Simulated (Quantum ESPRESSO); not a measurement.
# SiC (F-43m): a volume series of phonon spectra

Aim: how the vibrations of SiC shift with volume, and the expansion that follows.

Method: DFT LDA, scalar-relativistic, plane waves, GBRV ultrasoft pseudopotentials, in Quantum ESPRESSO 7.5.

## 1. Set-up

It takes space group F-43m (No. 216, cubic). The conventional cell has a = 4.358 Å, b = 4.358 Å, c = 4.358 Å, α = 90.00°, β = 90.00°, γ = 90.00°. Si has 4 C at 1.89 Å nearest. Nearest to C lie 4 Si at 1.89 Å. Farther neighbours are not listed.

## 2. Probe on a coarse mesh

Before spending time, one coarse run tells the gap and the pressure of the starting cell.

Input file probe.in:

```
&control
   calculation = 'scf'
   prefix = 'x'
   outdir = './tmp'
   pseudo_dir = './pseudo'
   tprnfor = .true.
   tstress = .true.
   verbosity = 'high'
/
&system
   ibrav = 0
   nat = 2
   ntyp = 2
   ecutwfc = 45.0
   ecutrho = 270.0
   occupations = 'smearing'
   smearing = 'gaussian'
   degauss = 0.01
/
&electrons
   conv_thr = 1.0d-07
   mixing_beta = 0.7
   electron_maxstep = 100
/
ATOMIC_SPECIES
 Si     28.0850  Si.upf
 C      12.0110  C.upf
CELL_PARAMETERS angstrom
     0.000000000    2.179000000    2.179000000
     2.179000000    0.000000000    2.179000000
     2.179000000    2.179000000    0.000000000
ATOMIC_POSITIONS crystal
 Si     0.000000000   0.000000000   0.000000000
 C      0.250000000   0.250000000   0.250000000
K_POINTS automatic
 8 8 8 0 0 0
```

On the command line:

```bash
OMP_NUM_THREADS=1 mpirun -n 8 pw.x -nk 8 -in probe.in > probe.out
```

The log of the run:

```text
Program PWSCF v.7.5

     This program is part of the open-source Quantum ESPRESSO suite
     for quantum simulation of materials; please cite
         "P. Giannozzi et al., J. Phys.:Condens. Matter 21 395502 (2009);
         "P. Giannozzi et al., J. Phys.:Condens. Matter 29 465901 (2017);
         "P. Giannozzi et al., J. Chem. Phys. 152 154105 (2020);
     in publications or presentations arising from this work. More details at

     Message from routine setup:
     using ibrav=0 with symmetry is DISCOURAGED, use correct ibrav instead

     G-vector sticks info
     --------------------
     sticks:   dense  smooth     PW     G-vecs:    dense   smooth      PW
     Sum         637     421    139                10417     5769    1067

     Using Slab Decomposition

     bravais-lattice index     =            0
     lattice parameter (alat)  =       5.8233  a.u.
     unit-cell volume          =     139.6363 (a.u.)^3
     number of atoms/cell      =            2
     number of atomic types    =            2
     number of electrons       =         8.00
     number of Kohn-Sham states=            8
     kinetic-energy cutoff     =      45.0000  Ry
     charge density cutoff     =     270.0000  Ry
     scf convergence threshold =      1.0E-07
     mixing beta               =       0.7000
     number of iterations used =            8  plain     mixing
     Exchange-correlation= SLA  PZ   NOGX NOGC
                           (   1   1   0   0   0   0   0)

     celldm(1)=   5.823326  celldm(2)=   0.000000  celldm(3)=   0.000000
     celldm(4)=   0.000000  celldm(5)=   0.000000  celldm(6)=   0.000000

     crystal axes: (cart. coord. in units of alat)
               a(1) = (   0.000000   0.707107   0.707107 )
               a(2) = (   0.707107   0.000000   0.707107 )
               a(3) = (   0.707107   0.707107   0.000000 )

     reciprocal axes: (cart. coord. in units 2 pi/alat)
               b(1) = ( -0.707107  0.707107  0.707107 )
               b(2) = (  0.707107 -0.707107  0.707107 )
               b(3) = (  0.707107  0.707107 -0.707107 )

     PseudoPot. # 1 for Si read from file:
     ./pseudo/Si.upf
     Pseudo is Ultrasoft + core correction, Zval =  4.0
     Using radial grid of  899 points,  6 beta functions with:
                l(1) =   0
                l(2) =   0
                l(3) =   1
                l(4) =   1
                l(5) =   2
                l(6) =   2
     Q(r) pseudized with  8 coefficients,  rinner =    0.900   0.900   0.900
                                                       0.900   0.900

     PseudoPot. # 2 for C  read from file:
     ./pseudo/C.upf
     Pseudo is Ultrasoft + core correction, Zval =  4.0
     Using radial grid of  721 points,  4 beta functions with:
                l(1) =   0
                l(2) =   0
                l(3) =   1
                l(4) =   1
     Q(r) pseudized with  8 coefficients,  rinner =    1.100   1.100   1.100

     atomic species   valence    mass     pseudopotential
     Si                4.00    28.08500     Si( 1.00)
     C                 4.00    12.01100     C ( 1.00)

     24 Sym. Ops. (no inversion) found

                                    s                        frac. trans.

      isym =  1     identity

 cryst.   s( 1) = (     1          0          0      )
                  (     0          1          0      )
                  (     0          0          1      )

 cart.    s( 1) = (  1.0000000 -0.0000000  0.0000000 )
                  ( -0.0000000  1.0000000  0.0000000 )
                  ( -0.0000000  0.0000000  1.0000000 )

      isym =  2     180 deg rotation - cart. axis [0,0,1]

 cryst.   s( 2) = (     0          1         -1      )
                  (     1          0         -1      )
                  (     0          0         -1      )

 cart.    s( 2) = ( -1.0000000  0.0000000  0.0000000 )
                  (  0.0000000 -1.0000000  0.0000000 )
                  (  0.0000000 -0.0000000  1.0000000 )

      isym =  3     180 deg rotation - cart. axis [0,1,0]

 cryst.   s( 3) = (     0         -1          1      )
                  (     0         -1          0      )
                  (     1         -1          0      )

 cart.    s( 3) = ( -1.0000000 -0.0000000 -0.0000000 )
                  (  0.0000000  1.0000000 -0.0000000 )
                  (  0.0000000  0.0000000 -1.0000000 )

      isym =  4     180 deg rotation - cart. axis [1,0,0]

 cryst.   s( 4) = (    -1          0          0      )
                  (    -1          0          1      )
                  (    -1          1          0      )

 cart.    s( 4) = (  1.0000000  0.0000000 -0.0000000 )
                  ( -0.0000000 -1.0000000 -0.0000000 )
                  ( -0.0000000 -0.0000000 -1.0000000 )

      isym =  5     120 deg rotation - cart. axis [-1,-1,-1]

 cryst.   s( 5) = (     0          0          1      )
[...]
cart.    s( 5) = (  0.0000000  1.0000000 -0.0000000 )
[...]
isym =  6     120 deg rotation - cart. axis [-1,1,1]

 cryst.   s( 6) = (     1         -1          0      )
[...]
cart.    s( 6) = ( -0.0000000 -1.0000000 -0.0000000 )
[...]
isym =  7     120 deg rotation - cart. axis [1,1,-1]

 cryst.   s( 7) = (    -1          1          0      )
[...]
cart.    s( 7) = ( -0.0000000  1.0000000  0.0000000 )
[...]
isym =  8     120 deg rotation - cart. axis [1,-1,1]

 cryst.   s( 8) = (     0          0         -1      )
[...]
cart.    s( 8) = (  0.0000000 -1.0000000  0.0000000 )
[...]
isym =  9     120 deg rotation - cart. axis [1,1,1]

 cryst.   s( 9) = (     0          1          0      )
[...]
cart.    s( 9) = ( -0.0000000  0.0000000  1.0000000 )
[...]
isym = 10     120 deg rotation - cart. axis [-1,1,-1]

 cryst.   s(10) = (    -1          0          1      )
[...]
cart.    s(10) = (  0.0000000 -0.0000000  1.0000000 )
[...]
isym = 11     120 deg rotation - cart. axis [1,-1,-1]

 cryst.   s(11) = (     1          0         -1      )
[...]
cart.    s(11) = (  0.0000000  0.0000000 -1.0000000 )
[...]
isym = 12     120 deg rotation - cart. axis [-1,-1,1]

 cryst.   s(12) = (     0         -1          0      )
[...]
cart.    s(12) = ( -0.0000000 -0.0000000 -1.0000000 )
[...]
isym = 13     inv. 180 deg rotation - cart. axis [1,1,0]

[...]
k = 0.3536 0.1768-0.1768 (   703 PWs)   bands (ev):

    -3.7631   3.2272   7.6308   7.6779  14.5382  16.7297  17.9152  18.5572

     occupation numbers
     1.0000   1.0000   1.0000   1.0000   0.0000   0.0000   0.0000   0.0000

          k =-0.2652-0.4419 0.4419 (   712 PWs)   bands (ev):

[...]
occupation numbers
[...]
k =-0.1768-0.3536 0.3536 (   714 PWs)   bands (ev):

[...]
occupation numbers
[...]
k =-0.0884-0.2652 0.2652 (   720 PWs)   bands (ev):

[...]
occupation numbers
[...]
k = 0.0000-0.1768 0.1768 (   706 PWs)   bands (ev):

[...]
occupation numbers
[...]
k = 0.3536 0.0000 0.0000 (   713 PWs)   bands (ev):

[...]
occupation numbers
[...]
k = 0.4419 0.0884-0.0884 (   710 PWs)   bands (ev):

[...]
occupation numbers
[...]
k =-0.1768-0.5303 0.5303 (   711 PWs)   bands (ev):

[...]
occupation numbers
[...]
k =-0.0884-0.4419 0.4419 (   710 PWs)   bands (ev):

[...]
occupation numbers
[...]
k = 0.0000-0.3536 0.3536 (   708 PWs)   bands (ev):

[...]
k = 0.5303-0.0000 0.0000 (   709 PWs)   bands (ev):

[...]
k =-0.0884-0.6187 0.6187 (   714 PWs)   bands (ev):

[...]
k = 0.0000-0.5303 0.5303 (   718 PWs)   bands (ev):

[...]
k =-0.7071 0.0000 0.0000 (   724 PWs)   bands (ev):

[...]
k = 0.3536 0.1768 0.0000 (   708 PWs)   bands (ev):

[...]
occupation numbers
[...]
k =-0.2652-0.4419 0.6187 (   712 PWs)   bands (ev):

[...]
occupation numbers
[...]
k =-0.1768-0.3536 0.5303 (   714 PWs)   bands (ev):

[...]
occupation numbers
[...]
k =-0.1768-0.5303 0.7071 (   712 PWs)   bands (ev):

[...]
occupation numbers
[...]
k =-0.0884-0.4419 0.6187 (   713 PWs)   bands (ev):

    -1.2156   2.0819   4.2023   5.8063  13.4894  17.1872  18.9449  21.2495

     occupation numbers
     1.0000   1.0000   1.0000   1.0000   0.0000   0.0000   0.0000   0.0000

          k = 0.0000-0.3536 0.5303 (   712 PWs)   bands (ev):

    -1.5851   2.3991   3.9316   6.3748  14.1729  17.5055  18.8691  20.5571

     occupation numbers
     1.0000   1.0000   1.0000   1.0000   0.0000   0.0000   0.0000   0.0000

          k =-0.7071 0.1768-0.0000 (   714 PWs)   bands (ev):

    -0.8787   1.7100   5.1305   5.1573  12.2289  15.0995  21.0346  22.3387

     occupation numbers
     1.0000   1.0000   1.0000   1.0000   0.0000   0.0000   0.0000   0.0000

          k =-0.7071 0.3536 0.0000 (   724 PWs)   bands (ev):

    -0.7501   2.1823   4.1990   4.5062  14.3576  18.5466  18.5875  18.8395

     occupation numbers
     1.0000   1.0000   1.0000   1.0000   0.0000   0.0000   0.0000   0.0000

     the Fermi energy is     9.9637 ev

!    total energy              =     -21.19999777 Ry
     estimated scf accuracy    <       0.00000005 Ry
     smearing contrib. (-TS)   =      -0.00000000 Ry
     internal energy E=F+TS    =     -21.19999777 Ry

     The total energy is F=E-TS. E is the sum of the following terms:
     one-electron contribution =       5.52307409 Ry
     hartree contribution      =       2.31403779 Ry
     xc contribution           =      -8.10588788 Ry
     ewald contribution        =     -20.93122177 Ry

     convergence has been achieved in   7 iterations

     Forces acting on atoms (cartesian axes, Ry/au):

     atom    1 type  1   force =     0.00000000   -0.00000000   -0.00000000
     atom    2 type  2   force =    -0.00000000   -0.00000000   -0.00000000
     The non-local contrib.  to forces
     atom    1 type  1   force =     0.00000000    0.00000000   -0.00000000
     atom    2 type  2   force =    -0.00000000    0.00000000   -0.00000000
     The ionic contribution  to forces
     atom    1 type  1   force =    -0.00000000   -0.00000000   -0.00000000
     atom    2 type  2   force =     0.00000000    0.00000000    0.00000000
     The local contribution  to forces
     atom    1 type  1   force =     0.00000000   -0.00000000    0.00000000
     atom    2 type  2   force =     0.00000000    0.00000000    0.00000000
     The core correction contribution to forces
     atom    1 type  1   force =     0.00000000    0.00000000   -0.00000000
     atom    2 type  2   force =     0.00000000    0.00000000    0.00000000
     The Hubbard contrib.    to forces
     atom    1 type  1   force =     0.00000000    0.00000000    0.00000000
     atom    2 type  2   force =     0.00000000    0.00000000    0.00000000
     The SCF correction term to forces
     atom    1 type  1   force =     0.00000000   -0.00000000   -0.00000000
     atom    2 type  2   force =    -0.00000000    0.00000000   -0.00000000

     Total force =     0.000000     Total SCF correction =     0.000000

     Computing stress (Cartesian axis) and pressure

          total   stress  (Ry/bohr**3)                   (kbar)     P=      -45.18
  -0.00030714   0.00000000   0.00000000          -45.18        0.00        0.00
   0.00000000  -0.00030714   0.00000000            0.00      -45.18        0.00
  -0.00000000   0.00000000  -0.00030714           -0.00        0.00      -45.18

     kinetic stress (kbar)   6938.38     -0.00      0.00
                               -0.00   6938.38     -0.00
                                0.00     -0.00   6938.38

     local   stress (kbar)  -1107.46      0.00      0.00
                                0.00  -1107.46      0.00
                                0.00      0.00  -1107.46

     nonloc. stress (kbar)   2879.73      0.00      0.00
                                0.00   2879.73      0.00
                                0.00      0.00   2879.73

     hartree stress (kbar)    812.60      0.00     -0.00
                                0.00    812.60      0.00
                               -0.00      0.00    812.60

     exc-cor stress (kbar)    -76.14      0.00      0.00
                                0.00    -76.14      0.00
                                0.00      0.00    -76.14

     corecor stress (kbar)  -2142.04     -0.00      0.00
                               -0.00  -2142.04     -0.00
                                0.00     -0.00  -2142.04

     ewald   stress (kbar)  -7350.26      0.00      0.00
                                0.00  -7350.26      0.00
                                0.00      0.00  -7350.26

     hubbard stress (kbar)      0.00      0.00      0.00
                                0.00      0.00      0.00
                                0.00      0.00      0.00

     DFT-D   stress (kbar)      0.00      0.00      0.00
[...]
XDM     stress (kbar)      0.00      0.00      0.00
[...]
dft-nl  stress (kbar)      0.00      0.00      0.00
                                0.00      0.00      0.00
                                0.00      0.00      0.00

     TS-vdW  stress (kbar)      0.00      0.00      0.00
                                0.00      0.00      0.00
                                0.00      0.00      0.00

     MDB     stress (kbar)      0.00      0.00      0.00
                                0.00      0.00      0.00
                                0.00      0.00      0.00

     3D-RISM stress (kbar)      0.00      0.00      0.00
                                0.00      0.00      0.00
                                0.00      0.00      0.00

     Writing all to output data dir ./tmp/x.save/ :
     XML data file, charge density, pseudopotentials, collected wavefunctions

   JOB DONE.
```

Elapsed: 1.4 s, on 8 MPI ranks of Arm Neoverse V1, shared host.

This step gave:

```yaml
volume_per_atom: 10.35 Å³
pressure: -4.518 GPa
gap_on_the_k_mesh: 1.318 eV
```

The start is under -4.5 GPa at this level and looks like an insulator or semiconductor on this mesh.

(Continued in part 2 of 8.)

[Logs are printed without paths, hosts, clocks, repeated set-up lines and the standing remarks that a program may print on its own settings, such as how far it seeks lower states.]

[Hosts, paths, dates, database ids (printed as entryN), source tags and the programs' standing remarks are cut or masked in the printed files.]

[A step with changed settings may run another functional than the one named; its input shows which.]

[Of the runs on displaced cells, only some may be shown.]
